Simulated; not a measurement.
# Barriers and T(E) in SiC/NbC, part 2 of 2

Wanted: barrier heights, local density of states and T(E) for SiC/NbC. The semiconductor is SiC zinc blende(111), undoped, with its far face capped by hydrogen, and the metal is NbC rock salt(111), with SiC wurtzite(0001) between them (whole bilayers). After relaxation the nearest pair at the metal is C–Si at 1.86 Å, along the normal. The common net has a side of 3.097 Å, which strains the semiconductor by +0.0 %, the layer between by +0.2 % and the metal by -2.7 %, against typed lattice constants near PBE's. The first steps treat the bulk crystals alone.

PBE DFT, plane waves, PAW files (the session's first sound run).

So far. Step 4 (Relaxing the interfaces): The largest force component on a free atom ends at 0.018 eV/Å. The work functions of the outer faces are 3.38 and 6.87 eV. Step 5 (The contact's transmission, atomic planes in the …): The semiconductor's channels close between -0.65 and +0.80 eV. In the worse lead the potential repeats within 55 meV, which the program flags as too much for a lead, so the metal lead, which has this step, is on the short side.

**6. The contact's transmission, atomic planes in the barrier 16, gap between the electrodes 22.2 Å**

System of this step: SiC/NbC. The cell holds 44 atoms: 22 C, 15 Si, 6 Nb and 1 H. Its edges and angles: a = 3.097 Å, b = 3.097 Å, c = 68.798 Å, α = 90.0°, β = 90.0°, γ = 120.0°. Regions: left electrode, 14 atoms (7 C and 7 Si); barrier, 16 atoms (8 C and 8 Si); right electrode, 13 atoms (7 C and 6 Nb). Vacuum lies along c.

A thicker layer between them.

Contents of input.yaml:

```yaml
crystal:
  lattice:
    - [3.097, 0.0, 0.0]
    - [-1.5485, 2.6820806755, 0.0]
    - [0.0, 0.0, 68.7977988436]
  atoms:
    - { symbol: C, position: [0.66666667, 0.33333333, 0.1177363249] }
    - { symbol: Si, position: [0.0, 0.0, 0.1269242546] }
    - { symbol: C, position: [0.0, 0.0, 0.1544914606] }
    - { symbol: Si, position: [0.33333333, 0.66666667, 0.1636793903] }
    - { symbol: C, position: [0.33333333, 0.66666667, 0.1912465963] }
    - { symbol: Si, position: [0.66666667, 0.33333333, 0.2004345259] }
    - { symbol: C, position: [0.66666667, 0.33333333, 0.228001732] }
    - { symbol: Si, position: [0.0, 0.0, 0.2371896616] }
[... 32 atom lines left out ...]
    - { symbol: C, position: [0.33333333, 0.66666667, 0.8599695144] }
    - { symbol: Nb, position: [0.66666667, 0.33333333, 0.8791110366] }
    - { symbol: C, position: [0.0, 0.0, 0.8982525587] }
    - { symbol: H, position: [0.66666667, 0.33333333, 0.1017474413] }
kpoints:
  mp_grid: { grid: [12, 12, 1] }
scf:
  occupations: { method: fermi_dirac, width: 0.1 }
  max_iter: 150
hamiltonian:
  xc: pbe
efield:
  axis: 3
  dipole_correction: true
output:
  transmission:
    kmesh: [18, 18]
    e_range: [-2.5, 2.5]
    de: 0.05
    leads: [[5, 7], [36, 38]]
  dos: { projected: true, e_range: [-6, 5], de: 0.05 }
  write_potential: true
  write_density: true
  volumetric_format: npy
```

Started as:

```sh
dft run input.yaml --threads 4 --pin off --max-ram 16384MiB --backend cpu --events-out ev --progress --plain --runs-dir out
```

The job ended after 3.5 min (4 threads of Arm Neoverse V2, shared host; peak memory 3.2 GiB; 13 min of CPU time).

This step gave:

```
free energy                      : -42395.1214 eV
Fermi energy                     : 9.090 eV
potential step in the lower lead : 1.1 meV
potential step in the upper lead : 54.5 meV
```

One spin. The transmission, zone mean by energy, zero at the Fermi level:

```
energy (eV)  transmission, zone mean
      -2.50                    0.206
      -2.35                    0.160
      -2.15                   0.0990
      -2.00                   0.0531
      -1.80                   0.0618
      -1.75                    0.112
      -1.65                   0.0721
      -1.55                   0.0818
      -1.45                   0.0619
      -1.35                   0.0779
      -1.30                   0.0535
      -1.10                   0.0260
      -0.95                        0
      -0.80                        0
      -0.60                        0
      -0.45                        0
      -0.25                        0
      -0.10                        0
       0.00                        0
       0.10                        0
       0.25                        0
       0.45                   2.7e-8
       0.60                   5.6e-8
       0.80                   1.3e-7
       0.95                   3.6e-7
       1.10                   5.4e-7
       1.30                   1.8e-6
       1.45                   3.5e-6
       1.65                   5.7e-6
       1.80                   6.4e-6
       2.00                   3.6e-5
       2.15                   2.6e-4
       2.35                  0.00578
       2.50                  0.00583
```

One spin. Open channels, zone mean against energy, zero at the Fermi level:

```
energy (eV)  lower lead  upper lead
     -2.400        1.35       0.593
     -2.200        1.24       0.444
     -2.000       0.972       0.352
     -1.800       0.676       0.315
     -1.600       0.472       0.367
     -1.400       0.306       0.488
     -1.200       0.157       0.636
     -1.000           0        0.75
     -0.800           0       0.917
     -0.600           0       0.892
     -0.400           0        1.08
     -0.200           0        1.15
      0.000           0        1.09
      0.200           0        1.31
      0.400     0.00926        1.38
      0.600      0.0648        1.38
      0.800       0.102        1.43
      1.000       0.139        1.73
      1.200       0.176        1.69
      1.400       0.269        1.58
      1.600       0.306        1.75
      1.800       0.343        1.88
      2.000       0.472        2.16
      2.200       0.528        1.85
      2.400       0.602        1.65
```

Projected DOS an atom over height of the atomic layer and energy from the Fermi level. Layers: H C Si C Si C Si C Si C Si C Si C Si C Si C Si C Si C Si C Si C Si C Si C Si C Nb C Nb C Nb C Nb C Nb C Nb C; projections on atoms miss part of the total, and the computed bands can run out at the top of the range; a column is the mean of 3 neighbouring layers, the last of those left over.

Ten even steps from '_' (0.00 states/eV) to '@' (1.61 states/eV), each cell a mean:
```
....::..::..::..::..::........
............::......::..::..++
....::::::..........++----==##
..__..__............--++%%==::
________........____::--++----
____________________::==##==++
____________________::--==----
____________________..::==::::
____________________..::--::::
____________________..::::::--
____________________....::..++
__________________..++::::..==
__________..__....::........++
..::..::..::..::::--..______::
..--::--::--::==--==--......::
::==::--::==--==::----......++
::--::--::------::----::::::::
::==----::--::--::::--====++--
..--::--::--::::::::--@@@@@@::
::::::::::::..::..::::**##**..
::::::::..::..::..::..------..
::::::::::::..::......::--::__
```
Columns: height of the atomic layer (Å) from 7.94 to 61.1 (not evenly spaced); rows upwards: energy from the Fermi level (eV) from -6 to 5.

The semiconductor's channels close between -1.10 and +0.35 eV. In the worse lead the potential repeats within 54 meV, which the program flags as too much for a lead, so the metal lead, which has this step, is on the short side. At one or more of this run's solves the program warned of density in the dipole ramp over its bound, where dipole, forces and levels can be off.

**7. The first cell with another functional**

This step: LDA DFT, plane waves, PAW files; ballistic transmission by layer matching between semi-infinite leads.

System of this step: SiC/NbC. The cell holds 36 atoms: 18 C, 11 Si, 6 Nb and 1 H. Cell: a = 3.097 Å, b = 3.097 Å, c = 58.628 Å, α = 90.0°, β = 90.0°, γ = 120.0°. Regions: left electrode, 14 atoms (7 C and 7 Si); barrier, 8 atoms (4 C and 4 Si); right electrode, 13 atoms (7 C and 6 Nb). Vacuum lies along c.

The first cell is run again with another functional of like gap, which tests the alignment more than the gap.

Contents of input.yaml:

```yaml
crystal:
  lattice:
    - [3.097, 0.0, 0.0]
    - [-1.5485, 2.6820806755, 0.0]
    - [0.0, 0.0, 58.6284151749]
  atoms:
    - { symbol: C, position: [0.66666667, 0.33333333, 0.1381582629] }
    - { symbol: Si, position: [0.0, 0.0, 0.1489398837] }
    - { symbol: C, position: [0.0, 0.0, 0.1812887556] }
    - { symbol: Si, position: [0.33333333, 0.66666667, 0.1920703763] }
    - { symbol: C, position: [0.33333333, 0.66666667, 0.2244192483] }
    - { symbol: Si, position: [0.66666667, 0.33333333, 0.235200869] }
    - { symbol: C, position: [0.66666667, 0.33333333, 0.267549741] }
    - { symbol: Si, position: [0.0, 0.0, 0.2783313617] }
[... 24 atom lines left out ...]
    - { symbol: C, position: [0.33333333, 0.66666667, 0.8356805459] }
    - { symbol: Nb, position: [0.66666667, 0.33333333, 0.8581422581] }
    - { symbol: C, position: [0.0, 0.0, 0.8806039703] }
    - { symbol: H, position: [0.66666667, 0.33333333, 0.1193960297] }
kpoints:
  mp_grid: { grid: [12, 12, 1] }
scf:
  occupations: { method: fermi_dirac, width: 0.1 }
  max_iter: 150
hamiltonian:
  xc: lda
efield:
  axis: 3
  dipole_correction: true
output:
  transmission:
    kmesh: [18, 18]
    e_range: [-2.5, 2.5]
    de: 0.05
    leads: [[5, 7], [28, 30]]
  dos: { projected: true, e_range: [-6, 5], de: 0.05 }
  write_potential: true
  write_density: true
  volumetric_format: npy
```

The job ended after 2.4 min (4 threads; peak memory 2.4 GiB).

Numbers from this step:

| Quantity | Value |
| --- | --- |
| free energy | -37748.2005 eV |
| Fermi energy | 8.464 eV |
| channels of the upper lead | 1.111 |
| potential step in the lower lead | 5.7 meV |
| potential step in the upper lead | 53.2 meV |

One spin. Transmission, zone mean against energy, zero at the Fermi level:

```
energy (eV)  transmission, zone mean
      -2.50                    0.240
      -2.35                    0.196
      -2.25                    0.131
      -2.10                    0.150
      -1.95                    0.108
      -1.85                    0.130
      -1.80                    0.109
      -1.75                    0.152
      -1.70                    0.134
      -1.55                    0.118
      -1.40                    0.173
      -1.30                   0.0993
      -1.20                    0.148
      -1.15                    0.125
      -1.00                   0.0770
      -0.90                   0.0445
      -0.75                   0.0298
      -0.60                  0.00578
      -0.45                        0
      -0.35                        0
      -0.20                        0
      -0.05                        0
       0.00                        0
       0.05                        0
       0.20                        0
       0.35                        0
       0.45                        0
       0.60                        0
       0.75                        0
       0.90                   1.2e-4
       1.00                   2.9e-4
       1.15                   5.2e-4
       1.30                   9.7e-4
       1.40                  0.00128
       1.55                  0.00193
       1.70                  0.00160
       1.80                  0.00136
       1.95                   7.3e-4
       2.10                  0.00149
       2.25                   4.6e-4
       2.35                  0.00113
       2.50                  0.00341
```

One spin. Open channels, zone mean against energy, zero at the Fermi level:

```
energy (eV)  lower lead  upper lead
     -2.400        1.63       0.593
     -2.200        1.52       0.444
     -2.000        1.41       0.352
     -1.800        1.32       0.315
     -1.600        1.05       0.367
     -1.400        0.75       0.506
     -1.200       0.583       0.593
     -1.000       0.398        0.75
     -0.800       0.213       0.917
     -0.600      0.0463       0.892
     -0.400           0        1.08
     -0.200           0        1.15
      0.000           0        1.11
      0.200           0        1.31
      0.400           0        1.38
      0.600           0        1.38
      0.800     0.00926        1.43
      1.000      0.0648        1.73
      1.200      0.0648        1.69
      1.400       0.139        1.62
      1.600       0.176        1.75
      1.800       0.231        1.90
      2.000       0.306        2.15
      2.200       0.343        1.85
      2.400       0.472        1.65
```

Projected DOS an atom over height of the atomic layer and energy from the Fermi level. Layers: H C Si C Si C Si C Si C Si C Si C Si C Si C Si C Si C Si C Nb C Nb C Nb C Nb C Nb C Nb C; projections on atoms miss part of the total, and the computed bands can run out at the top of the range; a column is the mean of 3 neighbouring layers, the last of those left over.

Ten even steps from '0' (0.00 states/eV) to '9' (1.66 states/eV), each cell a mean:
```
111111211111
112221112114
101111116245
000011116572
000000004352
000000005474
000000004342
000000003242
000000002232
000000002222
000000011113
000000043223
111212111013
132323231001
232324341112
232323232114
233323232222
132322225344
222222228994
222212114662
221212213331
111111112221
```
Columns: height of the atomic layer (Å) from 7.94 to 50.3 (not evenly spaced); rows upwards: energy from the Fermi level (eV) from -6 to 5.

The semiconductor's channels close between -0.60 and +0.80 eV. In the worse lead the potential repeats within 53 meV, which the program flags as too much for a lead, so the metal lead, which has this step, is on the short side. At one or more of this run's solves the program warned of density in the dipole ramp over its bound, where dipole, forces and levels can be off.

**8. The same cell, other settings: output.transmission.temperature = 150.0**

This step: PBE DFT, plane waves, PAW files; ballistic transmission by layer matching between semi-infinite leads; changed: output.transmission.temperature = 150.0.

It is meant to test how the leads' temperature enters. Where the input is shown as a difference, that is against the step before, not the twin.

input.yaml: that of step 7 with these lines changed.

```diff
@@ -48,3 +48,3 @@
 hamiltonian:
-  xc: lda
+  xc: pbe
 efield:
@@ -58,2 +58,3 @@
     leads: [[5, 7], [28, 30]]
+    temperature: 150.0
   dos: { projected: true, e_range: [-6, 5], de: 0.05 }
```

Elapsed: 2.4 min, on 4 threads; peak memory 2.4 GiB.

Numbers from this step:

```yaml
free_energy: -38846.5107 eV
fermi_energy: 8.720 eV
channels_of_the_upper_lead: 1.093
potential_step_in_the_lower_lead: 4.8 meV
potential_step_in_the_upper_lead: 54.6 meV
```

One spin. The transmission, zone mean by energy, zero at the Fermi level:

```
energy (eV)  transmission, zone mean
      -2.50                    0.228
      -2.35                    0.196
      -2.15                    0.148
      -2.10                    0.150
      -2.00                    0.106
      -1.80                    0.111
      -1.75                    0.150
      -1.65                    0.134
      -1.45                    0.135
      -1.40                    0.145
      -1.30                    0.105
      -1.20                    0.147
      -1.10                    0.114
      -0.95                   0.0527
      -0.80                   0.0273
      -0.60                        0
      -0.45                        0
      -0.25                        0
      -0.10                        0
       0.00                        0
       0.10                        0
       0.25                        0
       0.45                        0
       0.60                        0
       0.80                   2.9e-5
       0.95                   1.5e-4
       1.10                   4.3e-4
       1.30                   9.1e-4
       1.45                  0.00138
       1.65                  0.00230
       1.80                  0.00138
       2.00                   9.6e-4
       2.15                   4.8e-4
       2.35                   7.1e-4
       2.50                  0.00256
```

One spin. The open channels, zone mean by energy, zero at the Fermi level:

```
energy (eV)  lower lead  upper lead
      -2.50        1.67       0.704
      -2.35        1.61       0.537
      -2.25        1.52       0.426
      -2.10        1.50       0.444
      -1.95        1.35       0.315
      -1.80        1.30       0.315
      -1.70        1.13       0.312
      -1.55       0.972       0.367
      -1.40        0.75       0.488
      -1.30       0.620       0.599
      -1.15       0.472       0.657
      -1.00       0.380        0.75
      -0.90       0.287       0.861
      -0.75       0.157       0.917
      -0.60           0       0.892
      -0.45           0        1.08
      -0.35           0        1.08
      -0.20           0        1.15
      -0.05           0        1.13
       0.00           0        1.09
       0.05           0        1.17
       0.20           0        1.31
       0.35           0        1.37
       0.45           0        1.36
       0.60           0        1.38
       0.75           0        1.47
       0.90      0.0278        1.56
       1.00      0.0648        1.73
       1.15      0.0648        1.69
       1.30       0.120        1.75
       1.40       0.139        1.58
       1.55       0.176        1.62
       1.70       0.213        1.77
       1.80       0.213        1.88
       1.95       0.306        2.13
       2.10       0.343        2.07
       2.25       0.343        1.74
       2.35       0.361        1.70
       2.50       0.472         1.5
```

Projected DOS an atom over height of the atomic layer and energy from the Fermi level. Layers: H C Si C Si C Si C Si C Si C Si C Si C Si C Si C Si C Si C Nb C Nb C Nb C Nb C Nb C Nb C; projections on atoms miss part of the total, and the computed bands can run out at the top of the range; a column is the mean of 3 neighbouring layers, the last of those left over.

Values in states/eV, 22 rows by 12 columns, each cell a mean:
```
0.27 0.28 0.33 0.27 0.31 0.28 0.35 0.28 0.27 0.18 0.23 0.22
0.25 0.31 0.39 0.34 0.36 0.25 0.25 0.20 0.48 0.28 0.34 0.72
0.16 0.14 0.18 0.16 0.19 0.20 0.27 0.28 1.17 0.45 0.76 0.99
0.15 0.15 0.15 0.13 0.17 0.23 0.30 0.18 1.08 1.00 1.25 0.47
0.07 0.12 0.15 0.13 0.14 0.13 0.10 0.09 0.74 0.56 0.85 0.49
0.03 0.08 0.08 0.07 0.09 0.05 0.01 0.07 0.94 0.72 1.18 0.69
0.01 0.05 0.05 0.04 0.06 0.03 0.01 0.06 0.82 0.52 0.75 0.49
0.00 0.02 0.04 0.04 0.03 0.01 0.00 0.06 0.57 0.46 0.67 0.35
0.00 0.00 0.00 0.00 0.00 0.00 0.00 0.07 0.44 0.39 0.57 0.34
0.00 0.00 0.00 0.00 0.00 0.00 0.01 0.13 0.38 0.36 0.44 0.46
0.00 0.00 0.00 0.00 0.00 0.01 0.02 0.21 0.28 0.25 0.33 0.65
0.10 0.10 0.07 0.12 0.07 0.15 0.15 0.79 0.55 0.34 0.39 0.57
0.19 0.30 0.23 0.35 0.21 0.34 0.23 0.30 0.21 0.14 0.19 0.64
0.27 0.55 0.38 0.56 0.39 0.54 0.42 0.50 0.20 0.14 0.15 0.31
0.34 0.66 0.42 0.60 0.45 0.69 0.53 0.68 0.30 0.23 0.22 0.38
0.33 0.62 0.46 0.61 0.45 0.63 0.49 0.53 0.34 0.23 0.25 0.67
0.34 0.63 0.50 0.61 0.46 0.60 0.47 0.51 0.47 0.35 0.34 0.37
0.30 0.61 0.47 0.58 0.47 0.50 0.35 0.41 0.85 0.64 0.72 0.81
0.33 0.48 0.35 0.45 0.39 0.45 0.34 0.40 1.48 1.56 1.61 0.80
0.33 0.35 0.34 0.38 0.33 0.36 0.29 0.32 0.84 1.19 1.14 0.47
0.43 0.33 0.33 0.38 0.33 0.38 0.34 0.30 0.50 0.51 0.53 0.30
0.21 0.28 0.27 0.33 0.26 0.29 0.22 0.20 0.42 0.48 0.48 0.24
```
Columns: height of the atomic layer (Å) from 7.94 to 50.3 (not evenly spaced); rows upwards: energy from the Fermi level (eV) from -6 to 5.

The temperature enters the conductance and not T(E) itself. No conductance was computed here for it to change. At one or more of this run's solves the program warned of density in the dipole ramp over its bound, where dipole, forces and levels can be off.

**9. What came out**

| Item | Value |
| --- | --- |
| valence edge of the semiconductor lead against the Fermi level, 8 planes | -0.65 eV |
| conduction edge of the semiconductor lead against the Fermi level, 8 planes | +0.80 eV |
| valence edge of the semiconductor lead against the Fermi level, 16 planes | -1.10 eV |
| conduction edge of the semiconductor lead against the Fermi level, 16 planes | +0.35 eV |
| valence edge of the semiconductor lead against the Fermi level, LDA | -0.60 eV |
| conduction edge of the semiconductor lead against the Fermi level, LDA | +0.80 eV |

**Reading.** The metal's Fermi level lies in the gap of the semiconductor, 0.80 eV under the first conduction channel and 0.65 eV over the last valence one, as read in the lead, away from the contact; bands can bend on the way there. The edges are read from the typed mesh and energy grid, to 0.05 eV at best. Adding 8 atomic planes to the layer under the metal moves the conduction edge by -0.45 eV. The added planes are copies of a relaxed pair, not bulk, so this is no clean test of a field. LDA moves the edges to -0.60 and +0.80 eV, 1.40 eV apart on the grid against 1.45 eV. The semiconductor is undoped and only a few nanometres thick, with its far face capped by hydrogen. A semilocal functional narrows gaps, and the two barriers add up to the gap, so their sum is too small. No spin-orbit coupling, phonons, disorder or image charges enter; the interfaces are ordered, one cell wide and lattice-matched by strain. Semilocal gaps are too small, which can bring a band edge of the barrier nearer to the Fermi level than it is.

[Logs are printed without paths, hosts, clocks, repeated set-up lines and the standing remarks that a program may print on its own settings, such as how far it seeks lower states.]

[Hosts, paths, dates, database ids (printed as entryN), source tags and the programs' standing remarks are cut or masked in the printed files.]
